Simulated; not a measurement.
# ScCl3 monolayer in a perpendicular field, part 3 of 4

Aim: how the ScCl3 monolayer screens a field along its normal, and what the field does to its bands. A positive field points along +c.

Plane-wave DFT, PBE-D3(BJ), built-in PAW (the session's first sound run).

So far, gap on the k-mesh (eV): step 2 (relaxing the slab) 3.87; step 4 (atoms held, field 0.1 V/Å) 3.86; step 5 (single point, field -0.1 V/Å) 3.86; step 6 (single point, field 0.5 V/Å) 3.83; step 7 (atoms held, field -0.3 V/Å) 3.85.

## (9) Relaxing in the field, field 0.1 V/Å

This step: plane-wave DFT, PBE-D3(BJ), built-in PAW.

Now the atoms may follow the field. A weak field makes forces of meV/Å to tens of meV/Å, so the force tolerance is set well below the usual one.

File input.yaml:

```yaml
crystal:
  lattice:
    - [6.3704090283, 0.0, 0.0]
    - [-3.1852045142, 5.516936051, 0.0]
    - [0.0, 0.0, 20.8464480067]
  atoms:
    - { symbol: Cl, position: [0.6411926181, 0.0, 0.4317282252] }
    - { symbol: Cl, position: [0.0, 0.6411926181, 0.4317282252] }
    - { symbol: Cl, position: [0.3588073819, 0.3588073819, 0.4317282252] }
    - { symbol: Sc, position: [0.3333333333, 0.6666666667, 0.5] }
    - { symbol: Sc, position: [0.6666666667, 0.3333333333, 0.5] }
    - { symbol: Cl, position: [0.3588073819, 0.0, 0.5682717748] }
    - { symbol: Cl, position: [0.0, 0.3588073819, 0.5682717748] }
    - { symbol: Cl, position: [0.6411926181, 0.6411926181, 0.5682717748] }
kpoints:
  mp_grid: { grid: [6, 6, 1] }
hamiltonian:
  xc: pbe
  dispersion: d3bj
scf:
  occupations: { method: fermi_dirac, width: 0.05 }
  convergence: { dr2_threshold: 1.0e-10 }
efield:
  axis: 3
  dipole_correction: true
  ramp_position: 0.9386
  ramp_width: 0.1228
  amplitude: 0.1
relax:
  f_tol: 0.001
  max_steps: 60
output:
  write_potential: true
  write_density: true
  volumetric_format: npy
```

Command:

```bash
$ dft run input.yaml --threads 4 --pin off --max-ram 12288MiB --backend cpu --events-out ev --progress --plain --runs-dir out
```

Numbers of over 12 decimals in the logs are rounded to 6 here.

The log of the run:

```text
[...]
Crystal: 8 atoms, lattice volume = 732.651 Å³
Basis set: ecut = 420 eV, 14385 PW (Γ), exchange–correlation on 90×90×288 points (8 copies of the dense FFT grid, shifted against one another)
Bands: 40, of which v1, the nominal top of the filled ones, is band 32 counted from 1 (31 counted from 0)
Symmetry: 6 space group operations
k-points: 7 of 36 (time reversal used)
[...]
SCF iter   1: F=—  HF=-10768.162078 eV  |F-HF|=—  |Δ(HF+E_count)|=         —  Δρ=2.00e-2  dr2=4.48e0  ethr=3.10e-3  p=0.090 e·Å  D=2.22e-2 V/Å  ΔV_dip=-0.46 eV  dr2_dipole=3.12e-4  V_vac-E_F(+/−)=7.44/6.13 eV  ⟨swp⟩=7.0  Hψ=1243  notcnv=0
[...]
SCF iter  11: F=-10766.902441 eV  HF=-10766.902441 eV  |F-HF|=1.89e-10  |Δ(HF+E_count)|=   1.49e-9  Δρ=8.46e-8  dr2=5.20e-11  ethr=1.00e-12  p=0.077 e·Å  D=1.91e-2 V/Å  ΔV_dip=-0.40 eV  dr2_dipole=3.37e-15  V_vac-E_F(+/−)=6.89/5.52 eV  ⟨swp⟩=7.0  Hψ=1489  notcnv=0
SCF 1 converged in 11 iterations: F = -10766.902441 eV  dr2 = 5.20e-11
[...]
relax step   1: F+E_penalty+E_count = -10766.90244120 eV  Δ(F+E_penalty+E_count) = +0.000e0 eV  max|allowed force component| = 7.665e-2 eV/Å  Δτ_max = 0.0000 Å  (11 SCF iters, accepted)
[...]
SCF iter   8: F=-10766.902814 eV  HF=-10766.902814 eV  |F-HF|=4.73e-11  |Δ(HF+E_count)|=  5.46e-10  Δρ=3.53e-8  dr2=9.62e-12  ethr=1.00e-12  p=0.086 e·Å  D=2.12e-2 V/Å  ΔV_dip=-0.44 eV  dr2_dipole=2.28e-13  V_vac-E_F(+/−)=6.86/5.54 eV  ⟨swp⟩=7.0  Hψ=1414  notcnv=0
SCF 2 converged in 8 iterations: F = -10766.902814 eV  dr2 = 9.62e-12
relax step   2: F+E_penalty+E_count = -10766.90281376 eV  Δ(F+E_penalty+E_count) = -3.726e-4 eV  max|allowed force component| = 1.014e-2 eV/Å  Δτ_max = 0.0046 Å  (8 SCF iters, accepted)
SCF iter   1: F=—  HF=-10766.902883 eV  |F-HF|=—  |Δ(HF+E_count)|=         —  Δρ=1.50e-5  dr2=7.82e-6  ethr=1.14e-7  p=0.086 e·Å  D=2.12e-2 V/Å  ΔV_dip=-0.44 eV  dr2_dipole=1.82e-6  V_vac-E_F(+/−)=6.86/5.54 eV  ⟨swp⟩=2.6  Hψ=510  notcnv=0  defer=14
[...]
SCF iter   6: F=-10766.902821 eV  HF=-10766.902821 eV  |F-HF|=1.80e-10  |Δ(HF+E_count)|=  1.16e-10  Δρ=9.99e-8  dr2=4.63e-11  ethr=1.00e-12  p=0.085 e·Å  D=2.10e-2 V/Å  ΔV_dip=-0.44 eV  dr2_dipole=1.64e-13  V_vac-E_F(+/−)=6.87/5.54 eV  ⟨swp⟩=5.9  Hψ=1538  notcnv=0
SCF 3 converged in 6 iterations: F = -10766.902821 eV  dr2 = 4.63e-11
[...]
relax step   3: F+E_penalty+E_count = -10766.90282085 eV  Δ(F+E_penalty+E_count) = -7.085e-6 eV  max|allowed force component| = 3.210e-4 eV/Å  Δτ_max = 0.0004 Å  (6 SCF iters, accepted)
[...]
the band table was solved once a step of the walk had ended and its energy, with any forces and stress, was formed, with the checks that follow a solve (1411 applications of the Hamiltonian). They found nothing against the state; the energy, forces and stress were not computed again (output.eigenvalues in the input reference)
[...]
SCF converged after 6 iterations
Free energy (F): -10766.902821 eV
[...]
Internal energy: -10766.902821 eV  (E = F + TS)
E sigma→0 (E₀):  -10766.902821 eV
Fermi energy:    -3.445091 eV
Dipole field:    D = 0.020987 V/Å  (p = 0.084972 e·Å, saw-weighted, corrected)
Work function:   not extracted (applied field tilts the vacuum); planar V_es + V_field profile in the machine report
[...]
--- Forces (eV/Å), atoms counted from 1 ---
  atom   1  Cl    -0.00032103    -0.00000000     0.00018983
  atom   2  Cl     0.00016051    -0.00027802     0.00018983
  atom   3  Cl     0.00016051     0.00027802     0.00018983
  atom   4  Sc     0.00000000     0.00000000    -0.00025804
  atom   5  Sc     0.00000000    -0.00000000    -0.00025804
  atom   6  Cl    -0.00027823    -0.00000000    -0.00001530
  atom   7  Cl     0.00013911    -0.00024095    -0.00001530
  atom   8  Cl     0.00013911     0.00024095    -0.00001530
  max |Σ_I F_I| component: 7.52e-6 eV/Å
--- Band table (eV; the first three rows and the last of 7) ---
  k-point 0: bands = [... 28 lower, -5.5396, -5.5396, -5.3728, -5.3728, -1.1798, -1.1798, -1.1559, -1.1054, ... 4 higher]
  k-point 1: bands = [... 28 lower, -5.6281, -5.5601, -5.5132, -5.4161, -1.2912, -1.2416, -1.1657, -0.9595, ... 4 higher]
  k-point 2: bands = [... 28 lower, -5.8257, -5.6248, -5.4782, -5.4191, -1.4180, -1.3870, -1.1355, -1.0056, ... 4 higher]
  k-point 6: bands = [... 28 lower, -5.7797, -5.6734, -5.5203, -5.5203, -1.4915, -1.4915, -1.2120, -0.9867, ... 4 higher]
--- Relaxed structure (3 steps of the walk, 3 accepted, 0 SCFs on fresh bases) ---
  F+E_penalty+E_count = -10766.90282085 eV   max|allowed force component| = 3.210e-4 eV/Å
  atoms:
    - { symbol: Cl, position: [0.640961, 0, 0.431673] }
    - { symbol: Cl, position: [-5.551115123125783e-17, 0.640961, 0.431673] }
    - { symbol: Cl, position: [0.359039, 0.359039, 0.431673] }
    - { symbol: Sc, position: [0.333333, 0.666667, 0.500203] }
    - { symbol: Sc, position: [0.666667, 0.333333, 0.500203] }
    - { symbol: Cl, position: [0.358438, 0, 0.568192] }
    - { symbol: Cl, position: [0.0, 0.358438, 0.568192] }
    - { symbol: Cl, position: [0.641562, 0.641562, 0.568192] }
```

The job ended after 10 s (4 threads of Intel Xeon Platinum 8375C at 2.90GHz (Ice Lake), shared host; peak memory 1.1 GiB).

No atom moved by 0.005 Å in the relaxation.

Numbers from this step:

| Quantity | Value |
| --- | --- |
| gap on the k-mesh | 3.866 eV |
| dipole along the normal | 0.08497 e·Å |

The relaxation took 3 steps and lowered the energy by 3.8e-4 eV; the largest force on the free atoms ends at 3.2e-4 eV/Å.

The dipole is 0.0850 e·Å, and the gap on the mesh 3.866 eV.

## (10) Field on, atoms free, field -0.1 V/Å

The opposite sign, again from the field-free geometry; the difference of the two cancels what relaxes without a field.

Changes to input.yaml since step 9:

```diff
@@ -27,3 +27,3 @@
   ramp_width: 0.1228
-  amplitude: 0.1
+  amplitude: -0.1
 relax:
```

The log of the run:

```text
[...]
Crystal: 8 atoms, lattice volume = 732.651 Å³
Basis set: ecut = 420 eV, 14385 PW (Γ), exchange–correlation on 90×90×288 points (8 copies of the dense FFT grid, shifted against one another)
Bands: 40, of which v1, the nominal top of the filled ones, is band 32 counted from 1 (31 counted from 0)
Symmetry: 6 space group operations
k-points: 7 of 36 (time reversal used)
[...]
- { symbol: Cl, position: [-5.551115123125783e-17, 0.641562, 0.431808] }
    - { symbol: Cl, position: [0.358438, 0.358438, 0.431808] }
    - { symbol: Sc, position: [0.333333, 0.666667, 0.499797] }
    - { symbol: Sc, position: [0.666667, 0.333333, 0.499797] }
    - { symbol: Cl, position: [0.359039, 0, 0.568327] }
    - { symbol: Cl, position: [-2.7755575615628914e-17, 0.359039, 0.568327] }
    - { symbol: Cl, position: [0.640961, 0.640961, 0.568327] }
[key lines of the parts left out:]
SCF converged after 6 iterations
Free energy (F): -10766.902821 eV
Fermi energy:    -3.445091 eV
Dipole field:    D = -0.020987 V/Å  (p = -0.084972 e·Å, saw-weighted, corrected)
```

Run time: 10 s. Hardware: 4 threads; peak memory 1.1 GiB; 38 s of CPU time.

No atom moved by 0.005 Å in the relaxation.

This step gave:

* dipole along the normal: -0.08497 e·Å

The relaxation took 3 steps and lowered the energy by 3.8e-4 eV; the largest force on the free atoms ends at 3.2e-4 eV/Å.

The dipole is -0.0850 e·Å, and the gap on the mesh 3.866 eV.

## (11) Response, atoms relaxed

This step: plane-wave DFT, PBE-D3(BJ), built-in PAW; response to a field along the normal, atoms relaxed.

The same analysis on the two relaxed runs holds the ionic part too; their mesh is coarser, so small differences from the held value can come from that.

Numbers from this step:

| Item | Value |
| --- | --- |
| equivalent conductor thickness p/(ε₀AE) | 4.375 Å |

The dipole of the cell by applied field:

```tsv
applied field (V/Å)	dipole of the cell (e·Å)
-0.1000	-0.0850
0.1000	0.0850
```

Local field over the applied field, running mean. From the potentials at -0.1 and 0.1 V/Å; running mean over 2.5 Å. Table of local field over applied field by z:

z (Å), local field over applied field and a bar from the least value:
```
      4.5      1.000 ##############################
      5.0      0.999 ##############################
      5.5      0.996 ##############################
      6.0      0.985 ##############################
      6.5      0.948 #############################
      7.0      0.828 #########################
      7.5      0.724 #######################
      8.0      0.681 #####################
      8.5      0.595 ###################
      9.0      0.337 ############
      9.5      0.020 ####
     10.0     -0.101 
     10.5     -0.117 
     11.0     -0.073 #
     11.5      0.090 ######
     12.0      0.440 ###############
     12.5      0.637 ####################
     13.0      0.693 ######################
     13.5      0.744 #######################
     14.0      0.877 ###########################
     14.5      0.964 #############################
     15.0      0.990 ##############################
     15.5      0.997 ##############################
     16.0      0.999 ##############################
     16.5      1.000 ##############################
```

Electrons, planar mean, per unit field. Induced electron density against z:

```tsv
z (Å)	induced electron density (e/Å³ per V/Å)
4.05	2.8e-7
4.34	6.1e-7
4.78	1.9e-6
5.07	4.2e-6
5.50	1.4e-5
5.79	3.1e-5
6.08	6.8e-5
6.51	2.1e-4
6.80	4.3e-4
7.09	8.7e-4
7.53	0.00244
7.82	0.00470
8.25	0.0100
8.54	0.00793
8.83	0.00105
9.27	-0.00374
9.55	-0.0171
9.84	-0.0369
10.28	-0.0164
10.57	0.0164
11.00	0.0369
11.29	0.0171
11.58	0.00374
12.02	-0.00105
12.31	-0.00793
12.59	-0.0100
13.03	-0.00470
13.32	-0.00244
13.75	-8.7e-4
14.04	-4.3e-4
14.33	-2.1e-4
14.77	-6.8e-5
15.06	-3.1e-5
15.35	-1.4e-5
15.78	-4.2e-6
16.07	-1.9e-6
16.50	-6.1e-7
16.79	-2.8e-7
```

The induced dipole is that of a conductor 4.37 Å thick.

## (12) Same geometry, cutoff 420 eV, functional LDA

This step: plane-wave DFT, LDA, built-in PAW.

The geometry is kept and the functional is LDA; other changes against the main runs: SCF threshold 1.0e-10 → 1.0e-09 eV, k-mesh 12×12×1 → 6×6×1 and no dispersion term, which doesn't act on the electrons.

Changes to input.yaml since step 10:

```diff
@@ -17,7 +17,6 @@
 hamiltonian:
-  xc: pbe
-  dispersion: d3bj
+  xc: lda
 scf:
   occupations: { method: fermi_dirac, width: 0.05 }
-  convergence: { dr2_threshold: 1.0e-10 }
+  convergence: { dr2_threshold: 1.0e-09 }
 efield:
@@ -27,6 +26,3 @@
   ramp_width: 0.1228
-  amplitude: -0.1
-relax:
-  f_tol: 0.001
-  max_steps: 60
+  amplitude: 0.1
 output:
```

The log of the run:

```text
[...]
Crystal: 8 atoms, lattice volume = 732.651 Å³
Basis set: ecut = 420 eV, 14385 PW (Γ)
Bands: 40, of which v1, the nominal top of the filled ones, is band 32 counted from 1 (31 counted from 0)
Symmetry: 6 space group operations
k-points: 7 of 36 (time reversal used)
[...]
SCF iter   1: F=—  HF=-10460.388551 eV  |F-HF|=—  |Δ(HF+E_count)|=         —  Δρ=1.89e-2  dr2=3.87e0  ethr=3.10e-3  p=0.090 e·Å  D=2.22e-2 V/Å  ΔV_dip=-0.46 eV  dr2_dipole=2.92e-4  V_vac-E_F(+/−)=7.66/6.36 eV  ⟨swp⟩=8.0  Hψ=1227  notcnv=0
[...]
SCF iter  10: F=-10459.137195 eV  HF=-10459.137195 eV  |F-HF|=1.11e-10  |Δ(HF+E_count)|=   2.21e-9  Δρ=2.76e-7  dr2=6.65e-10  ethr=1.56e-12  p=0.078 e·Å  D=1.93e-2 V/Å  ΔV_dip=-0.40 eV  dr2_dipole=4.60e-12  V_vac-E_F(+/−)=7.12/5.75 eV  ⟨swp⟩=10.3  Hψ=1121  notcnv=0
SCF 1 converged in 10 iterations: F = -10459.137195 eV  dr2 = 6.65e-10
[...]
SCF converged after 10 iterations
Free energy (F): -10459.137195 eV
[...]
Internal energy: -10459.137195 eV  (E = F + TS)
E sigma→0 (E₀):  -10459.137195 eV
Fermi energy:    -3.689820 eV
Dipole field:    D = 0.019268 V/Å  (p = 0.078016 e·Å, saw-weighted, corrected)
Work function:   not extracted (applied field tilts the vacuum); planar V_es + V_field profile in the machine report
[...]
--- Band table (eV; the first three rows and the last of 7) ---
  k-point 0: bands = [... 28 lower, -5.7224, -5.7224, -5.5390, -5.5390, -1.4794, -1.4794, -1.4639, -1.4178, ... 4 higher]
  k-point 1: bands = [... 28 lower, -5.8109, -5.7453, -5.6907, -5.5856, -1.5994, -1.5473, -1.4643, -1.2597, ... 4 higher]
  k-point 2: bands = [... 28 lower, -6.0095, -5.8118, -5.6569, -5.5922, -1.7307, -1.7003, -1.4318, -1.3014, ... 4 higher]
  k-point 6: bands = [... 28 lower, -5.9703, -5.8638, -5.6991, -5.6991, -1.8085, -1.8085, -1.5175, -1.2826, ... 4 higher]
```

Elapsed: 4.7 s, on 4 threads; peak memory 1.1 GiB; 17 s of CPU time.

Numbers from this step:

```
dipole along the normal : 0.07802 e·Å
```

The dipole is 0.0780 e·Å.

## (13) Same geometry, cutoff 420 eV, functional LDA (run 2)

The same run in the opposite field.

Changes to input.yaml since step 12:

```diff
@@ -26,3 +26,3 @@
   ramp_width: 0.1228
-  amplitude: 0.1
+  amplitude: -0.1
 output:
```

The log of the run:

```text
[...]
Crystal: 8 atoms, lattice volume = 732.651 Å³
Basis set: ecut = 420 eV, 14385 PW (Γ)
Bands: 40, of which v1, the nominal top of the filled ones, is band 32 counted from 1 (31 counted from 0)
Symmetry: 6 space group operations
k-points: 7 of 36 (time reversal used)
[...]
k-point 0: bands = [... 28 lower, -5.7224, -5.7224, -5.5390, -5.5390, -1.4794, -1.4794, -1.4639, -1.4178, ... 4 higher]
  k-point 1: bands = [... 28 lower, -5.8109, -5.7453, -5.6907, -5.5856, -1.5994, -1.5473, -1.4643, -1.2597, ... 4 higher]
  k-point 2: bands = [... 28 lower, -6.0095, -5.8118, -5.6569, -5.5922, -1.7307, -1.7003, -1.4318, -1.3014, ... 4 higher]
  k-point 6: bands = [... 28 lower, -5.9703, -5.8638, -5.6991, -5.6991, -1.8085, -1.8085, -1.5175, -1.2826, ... 4 higher]
[key lines of the parts left out:]
SCF converged after 10 iterations
Free energy (F): -10459.137195 eV
Fermi energy:    -3.689820 eV
Dipole field:    D = -0.019268 V/Å  (p = -0.078015 e·Å, saw-weighted, corrected)
```

It took 5.1 s on 4 threads; peak memory 1 GiB; 19 s of CPU time.

The dipole is -0.0780 e·Å.

## (14) Response at this level

This step: plane-wave DFT, LDA, built-in PAW; response to a field along the normal, atoms held.

The two signs of the field give the slope at this level.

Numbers from this step:

```
equivalent conductor thickness p/(ε₀AE) : 4.017 Å
```

The induced dipole is that of a conductor 4.02 Å thick.

## (15) Same geometry, cutoff 420 eV, functional PBE

This step: plane-wave DFT, PBE, built-in PAW.

The geometry is kept and the functional is PBE; other changes against the main runs: SCF threshold 1.0e-10 → 1.0e-09 eV, k-mesh 12×12×1 → 6×6×1 and no dispersion term, which doesn't act on the electrons.

Changes to input.yaml since step 13:

```diff
@@ -17,3 +17,3 @@
 hamiltonian:
-  xc: lda
+  xc: pbe
 scf:
@@ -26,3 +26,3 @@
   ramp_width: 0.1228
-  amplitude: -0.1
+  amplitude: 0.1
 output:
```

The log of the run:

```text
[...]
Crystal: 8 atoms, lattice volume = 732.651 Å³
Basis set: ecut = 420 eV, 14385 PW (Γ)
Bands: 40, of which v1, the nominal top of the filled ones, is band 32 counted from 1 (31 counted from 0)
Symmetry: 6 space group operations
k-points: 7 of 36 (time reversal used)
[...]
k-point 0: bands = [... 28 lower, -5.5408, -5.5408, -5.3711, -5.3711, -1.1793, -1.1793, -1.1562, -1.1047, ... 4 higher]
  k-point 1: bands = [... 28 lower, -5.6289, -5.5623, -5.5106, -5.4143, -1.2906, -1.2417, -1.1652, -0.9585, ... 4 higher]
  k-point 2: bands = [... 28 lower, -5.8253, -5.6247, -5.4780, -5.4176, -1.4176, -1.3870, -1.1350, -1.0056, ... 4 higher]
  k-point 6: bands = [... 28 lower, -5.7806, -5.6735, -5.5185, -5.5185, -1.4912, -1.4912, -1.2113, -0.9867, ... 4 higher]
[key lines of the parts left out:]
SCF converged after 11 iterations
Free energy (F): -10765.679914 eV
Fermi energy:    -3.444285 eV
Dipole field:    D = 0.019120 V/Å  (p = 0.077416 e·Å, saw-weighted, corrected)
```

Wall time 5.1 s (4 threads); peak memory 1.1 GiB; 19 s of CPU time.

The dipole is 0.0774 e·Å.

## (16) Same geometry, cutoff 420 eV, functional PBE (run 2)

The same run in the opposite field.

Changes to input.yaml since step 15:

```diff
@@ -26,3 +26,3 @@
   ramp_width: 0.1228
-  amplitude: 0.1
+  amplitude: -0.1
 output:
```

The log of the run:

```text
[...]
Crystal: 8 atoms, lattice volume = 732.651 Å³
Basis set: ecut = 420 eV, 14385 PW (Γ)
Bands: 40, of which v1, the nominal top of the filled ones, is band 32 counted from 1 (31 counted from 0)
Symmetry: 6 space group operations
k-points: 7 of 36 (time reversal used)
[...]
k-point 0: bands = [... 28 lower, -5.5408, -5.5408, -5.3711, -5.3711, -1.1793, -1.1793, -1.1562, -1.1047, ... 4 higher]
  k-point 1: bands = [... 28 lower, -5.6289, -5.5623, -5.5106, -5.4143, -1.2906, -1.2417, -1.1652, -0.9585, ... 4 higher]
  k-point 2: bands = [... 28 lower, -5.8253, -5.6247, -5.4780, -5.4176, -1.4176, -1.3870, -1.1350, -1.0056, ... 4 higher]
  k-point 6: bands = [... 28 lower, -5.7806, -5.6735, -5.5185, -5.5185, -1.4912, -1.4912, -1.2113, -0.9867, ... 4 higher]
[key lines of the parts left out:]
SCF converged after 11 iterations
Free energy (F): -10765.679914 eV
Fermi energy:    -3.444285 eV
Dipole field:    D = -0.019120 V/Å  (p = -0.077415 e·Å, saw-weighted, corrected)
```

Run time: 4.8 s. Hardware: 4 threads; peak memory 1.1 GiB.

The dipole is -0.0774 e·Å.

## (17) Response at this level

This step: plane-wave DFT, PBE, built-in PAW; response to a field along the normal, atoms held.

The induced dipole is that of a conductor 3.99 Å thick.

## (18) Same geometry, cutoff 500 eV, functional r2SCAN

This step: plane-wave DFT, r2SCAN, built-in PAW.

The geometry is kept and the functional is r2SCAN; other changes against the main runs: SCF threshold 1.0e-10 → 1.0e-09 eV, cutoff 420 → 500, k-mesh 12×12×1 → 6×6×1 and no dispersion term, which doesn't act on the electrons.

Changes to input.yaml since step 16:

```diff
@@ -17,3 +17,3 @@
 hamiltonian:
-  xc: pbe
+  xc: r2scan
 scf:
@@ -26,3 +26,3 @@
   ramp_width: 0.1228
-  amplitude: -0.1
+  amplitude: 0.1
 output:
```

The log of the run:

```text
[...]
Crystal: 8 atoms, lattice volume = 732.651 Å³
Basis set: ecut = 500 eV, 18635 PW (Γ), exchange–correlation on 192×192×640 points (64 copies of the dense FFT grid, shifted against one another)
Bands: 40, of which v1, the nominal top of the filled ones, is band 32 counted from 1 (31 counted from 0)
Symmetry: 6 space group operations
k-points: 7 of 36 (time reversal used)
[...]
k-point 0: bands = [... 28 lower, -5.9315, -5.9315, -5.7684, -5.7684, -1.1124, -1.1124, -1.0806, -1.0262, ... 4 higher]
  k-point 1: bands = [... 28 lower, -6.0249, -5.9527, -5.9005, -5.8101, -1.2235, -1.1717, -1.0990, -0.8813, ... 4 higher]
  k-point 2: bands = [... 28 lower, -6.2273, -6.0134, -5.8678, -5.8086, -1.3548, -1.3187, -1.0696, -0.9353, ... 4 higher]
  k-point 6: bands = [... 28 lower, -6.1744, -6.0633, -5.9062, -5.9062, -1.4297, -1.4297, -1.1429, -0.9138, ... 4 higher]
[key lines of the parts left out:]
SCF converged after 9 iterations
Free energy (F): -10801.801834 eV
Fermi energy:    -3.608321 eV
Dipole field:    D = 0.018751 V/Å  (p = 0.075920 e·Å, saw-weighted, corrected)
```

It took 11 s on 4 threads; peak memory 2.3 GiB; 43 s of CPU time.

The dipole is 0.0759 e·Å.

[end of part 3 of 4]

[Logs are printed without paths, hosts, clocks, repeated set-up lines and the standing remarks that a program may print on its own settings, such as how far it seeks lower states.]

[Hosts, paths, dates, database ids (printed as entryN), source tags and the programs' standing remarks are cut or masked in the printed files.]

[Maps of the electrostatic potential energy from the program leave out the sawtooth potential of an applied field or a dipole correction, so their vacuum need not be flat; planar profiles and work functions include it.]
